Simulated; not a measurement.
# Is the response still linear at 0.5 V/Å? 1T-BiTeI bilayer, AA

The dipole of a slab grows in proportion to a weak field along its normal. Does the weak-field slope carry to a strong field?

**Method.** Plane waves with PAW datasets (the program's set soft_2), PBE-D3(BJ); atoms held at their relaxed places, 18 Å of vacuum, dipole correction, cell area 16.33 Å², 12×12 k-points, smearing 0.02585 eV. Without field the slab has a gap of 1.23 eV.

```tsv
run	field (V/Å)	dipole (e·Å)
run 1	−0.10	−0.03992
run 2	0.00	0.07064
run 3	0.10	0.18108
run 4	0.50	?
```

Q: Estimate the withheld value from the rows shown.

A least-squares line through the 3 rows shown has slope 1.105000 and intercept 0.070600; no row lies more than 0.00004 e·Å off it. A perfect conductor with that slope would be 180.95 × 1.10500 / 16.33 = 12.24 Å thick. At 0.50 it gives 1.105000 × 0.50 + 0.070600 = 0.62310 e·Å, beyond the rows fitted. Rounding and scatter of the rows alone allow about ±0.00020 e·Å there.

The run itself gives 0.62227 e·Å: a miss of −0.00083 e·Å. That is under 1 % of the induced dipole, so the response is still linear.

**Limits.** Ions are held, so this is the electronic response. Of the series that stay linear within 1 %, this collection keeps about one in seven, and it keeps all that bend. Spin-orbit coupling is left out, which changes the bands of elements this heavy.

Measured cost of this study's runs, whether or not they are used above (BiTeI, 6 atoms, k-mesh 12×12×1, cutoff 420 eV), all on 4 threads of Arm Neoverse V1, shared host:

| run | level | runs | wall time |
| --- | --- | --- | --- |
| cell relaxation | PBE-D3(BJ) | 1 | 3.5 min |
| SCF, bands and DOS | PBE-D3(BJ) | 2 | 52 to 57 s each |
| SCF and bands | PBE-D3(BJ) | 3 | 44 to 47 s each |
| SCF and bands | PBE, spin-orbit | 2 | 5.1 to 6.8 min each |

[Logs are printed without paths, hosts, clocks, repeated set-up lines and the standing remarks that a program may print on its own settings, such as how far it seeks lower states.]
